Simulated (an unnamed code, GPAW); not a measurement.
# A Cu chain with a Ni atom bridging one bond: relaxation, then transmission at several levels, part 3 of 3

How well does a Cu chain with a Ni atom bridging one bond conduct once its atoms have relaxed, and how much do cheaper levels lose?

GPAW 26.7.0 and the unnamed code; unnamed-code plane waves; relaxation of the junction with the lead ends held; PAW set soft_1 (the session's first sound run).

So far, conductance (G₀): step 3 (plane waves, PBE) 0.588; step 5 (single-zeta polarised basis, PBE, GPAW) 0.786; step 6 (minimal basis, PBE, GPAW) 0.744; step 7 (RPBE in the dzp basis: xc = "RPBE") 0.591; step 8 (without the relaxation: geometry = "as built", PBE, GPAW) 0.781.

**10. Comparison (continued)**

The transmission, zone mean, sum over the listed spins by energy, zero at the Fermi level:

| energy (eV) | pw-pbe | dzp | szp | sz | dzp-RPBE | asbuilt |
| --- | --- | --- | --- | --- | --- | --- |
| -2.000 | 0.258 | 1.91 | 0.819 | 0.315 | 1.76 | 1.93 |
| -1.800 | 1.72 | 0.748 | 0.229 | 1.16 | 0.645 | 1.85 |
| -1.625 | 2.00 | 0.609 | 1.67 | 0.947 | 0.520 | 3.08 |
| -1.600 | 1.19 | 0.542 | 1.41 | 0.889 | 0.459 | 2.99 |
| -1.400 | 0.664 | 1.91 | 0.612 | 0.988 | 1.22 | 2.01 |
| -1.275 | 2.50 | 0.734 | 0.563 | 1.77 | 0.966 | 2.88 |
| -1.225 | 2.58 | 2.03 | 1.07 | 1.83 | 1.33 | 3.10 |
| -1.200 | 2.15 | 2.02 | 1.44 | 1.85 | 1.33 | 3.19 |
| -1.025 | 2.91 | 2.08 | 1.88 | 1.99 | 2.07 | 3.62 |
| -1.000 | 2.25 | 2.13 | 1.92 | 2.00 | 2.62 | 3.55 |
| -0.975 | 1.49 | 2.20 | 1.95 | 2.01 | 1.80 | 3.02 |
| -0.950 | 3.24 | 1.99 | 1.99 | 2.01 | 1.64 | 2.86 |
| -0.925 | 3.02 | 1.65 | 1.98 | 2.02 | 1.45 | 2.76 |
| -0.800 | 2.68 | 1.69 | 1.93 | 1.77 | 1.83 | 2.63 |
| -0.600 | 2.08 | 1.98 | 1.40 | 1.57 | 1.90 | 2.29 |
| -0.400 | 1.18 | 1.77 | 1.67 | 1.69 | 1.84 | 2.73 |
| -0.200 | 1.24 | 1.55 | 1.75 | 1.79 | 1.58 | 1.92 |
| 0.000 | 1.14 | 1.03 | 1.63 | 1.56 | 1.11 | 1.71 |
| 0.200 | 1.75 | 1.74 | 0.754 | 0.907 | 1.69 | 1.12 |
| 0.400 | 1.83 | 1.81 | 1.83 | 1.51 | 1.78 | 1.04 |
| 0.600 | 1.83 | 1.02 | 1.53 | 1.78 | 1.56 | 0.671 |
| 0.800 | 1.82 | 1.21 | 1.99 | 1.94 | 1.92 | 0.695 |
| 0.925 | 1.79 | 1.98 | 1.99 | 1.99 | 1.97 | 1.23 |
| 1.000 | 1.71 | 1.97 | 1.99 | 1.99 | 1.97 | 1.52 |
| 1.200 | 1.00 | 1.97 | 1.99 | 1.98 | 1.97 | 1.83 |
| 1.300 | 1.98 | 1.98 | 2.00 | 1.97 | 1.98 | 1.88 |
| 1.400 | 1.97 | 1.99 | 1.99 | 1.97 | 1.98 | 1.92 |
| 1.600 | 1.98 | 2.00 | 1.98 | 1.94 | 1.99 | 1.96 |
| 1.800 | 2.00 | 1.99 | 1.96 | 1.90 | 2.00 | 1.98 |
| 2.000 | 1.99 | 1.97 | 1.91 | 1.85 | 1.98 | 1.99 |

**11. A varied run**

One more run, with changed settings.

This step: GPAW LCAO, PAW setups; Landauer transmission from Green's functions with principal layers (ASE), zero bias (GPAW 26.7.0).

run.py reads:

```python
import json
import numpy as np
from ase import Atoms
from ase.transport.calculators import TransportCalculator
from gpaw import GPAW, FermiDirac
from gpaw.lcao.tools import get_lcao_hamiltonian
from scipy.linalg import eigh

# The junction with lead layers at both ends, along the third cell vector
device = Atoms(
    ['Cu', 'Cu', 'Cu', 'Cu', 'Cu', 'Cu', 'Ni', 'Cu', 'Cu', 'Cu', 'Cu', 'Cu', 'Cu'],
    positions=[
        [4.50000, 4.50000, 1.15000],
        [4.50000, 4.50000, 3.45000],
        [4.50000, 4.50000, 5.75000],
        [4.50000, 4.50000, 8.05000],
        [5.39157, 4.49159, 10.22255],
        [4.67283, 4.49386, 12.44269],
        [6.44019, 4.39968, 13.82572],
        [4.77574, 4.47577, 15.34523],
        [5.43685, 4.42901, 17.59414],
        [4.50000, 4.50000, 19.75000],
        [4.50000, 4.50000, 22.05000],
        [4.50000, 4.50000, 24.35000],
        [4.50000, 4.50000, 26.65000]],
    cell=[[9.0, 0.0, 0.0], [0.0, 9.0, 0.0], [0.0, 0.0, 27.8]],
    pbc=True,
    magmoms=[0.0, 0.0, 0.0, 0.0, 0.0, 0.0, 1.0, 0.0, 0.0, 0.0, 0.0, 0.0, 0.0])

# One principal layer of the lead: the first 3 atoms of the device
lead = Atoms(
    ['Cu', 'Cu', 'Cu'],
    positions=[
        [4.50000, 4.50000, 1.15000],
        [4.50000, 4.50000, 3.45000],
        [4.50000, 4.50000, 5.75000]],
    cell=[[9.0, 0.0, 0.0], [0.0, 9.0, 0.0], [0.0, 0.0, 6.21]],
    pbc=True,
    magmoms=[0.0, 0.0, 0.0])

settings = dict(mode='lcao', basis='dzp', xc='PBE', h=0.18,
                occupations=FermiDirac(0.1), maxiter=50,
                mixer=dict(beta=0.05, nmaxold=8, weight=100.0),
                convergence=dict(density=0.0001))
energies = np.arange(-2, 2 + 1e-9, 0.025)
eta = 0.0001
n1, n2 = 1, 1
# k and -k transmit alike, so half of the mesh across the current serves
mesh = [(i, j) for i in range(n1) for j in range(n2) if (i, j) <= (-i % n1, -j % n2)]
weights = np.array([1 if (i, j) == (-i % n1, -j % n2) else 2 for i, j in mesh]) / (n1 * n2)

# [... helper functions left out ...]
fermi_lead = ground_state(lead, (1, 1, 16), 'lead.txt')
fermi_device = ground_state(device, (1, 1, 3), 'device.txt')
# [... loop over the mesh left out, but for ...]
        # Shift the lead onto the potential of the device's first layer
        shift = ((H[:, 0, 0] - H0[:, 0, 0]) / S0[0, 0]).real.mean()
# [...]
kT = 8.617333e-5 * 300
bias = [0.1, 0.2, 0.5, 1.0, 1.5, 2.0]
# [... integrals and printing left out ...]
```

Started as:

```console
$ OMP_NUM_THREADS=1 OPENBLAS_NUM_THREADS=1 python run.py
```

The run stopped without converging, so none of its numbers is a property of the system.

The fault put into the input: a lead period that doesn't match its atoms, under a cap of 50 iterations, which ended the run (period = 6.21).

**12. What came out**

- conductance: 0.578 G₀
- transmission at the Fermi level, mean of the spins: 0.517
- open channels of the lead there: 1

**Reading.** In the dzp basis the junction conducts 0.578 G₀ at 300 K, with T = 0.517 as the mean of the two spins at the Fermi level; no smaller basis tried comes within 10 % of that conductance. Relaxation moved atoms by up to 0.95 Å and took the conductance from 0.781 to 0.578 G₀, as a ratio about as much as the step from dzp to the minimal basis. The conductance differs from T at the Fermi level because it averages T(E) over the thermal window, about 0.09 eV wide, in which T changes. Plane waves (PBE) give T = 0.569 there. The scatterer reflects about 48 % of the incoming channels at the Fermi level. The current is spin polarised: 90 % at the Fermi level, counted as (up - down)/(up + down). Measured against the first run (pw-pbe), the nearest curve is that of sz (r.m.s. 0.49) and the farthest that of asbuilt (0.84). The leads kept an estimated spacing and the cell its length, so the junction may be under some tension or compression. Energies count from the junction cell's Fermi level; in the run with T = 0.517 there, the aligned lead's own level lies at -0.017 eV, where T interpolates to 0.567; the finite cell leaves the answer open by at least that much. An evenly spaced straight chain is an idealisation: free chains tend to dimerise, zigzag or, where a band edge lies near the Fermi level, turn magnetic. The currents use the zero-bias T(E) throughout, which holds only while the bias is small against the distance to the nearest feature. One magnetic start was tried; another order may lie lower. Within about eight thermal energies of the Fermi level ln T(E) bends sharply from one computed energy to the next, or the lead's channel count changes, so the thermal averages, above all the thermopower, rest on an interpolation that may be rough.

[Logs are printed without paths, hosts, clocks, repeated set-up lines and the standing remarks that a program may print on its own settings, such as how far it seeks lower states.]

[Hosts, paths, dates, database ids (printed as entryN), source tags and the programs' standing remarks are cut or masked in the printed files.]
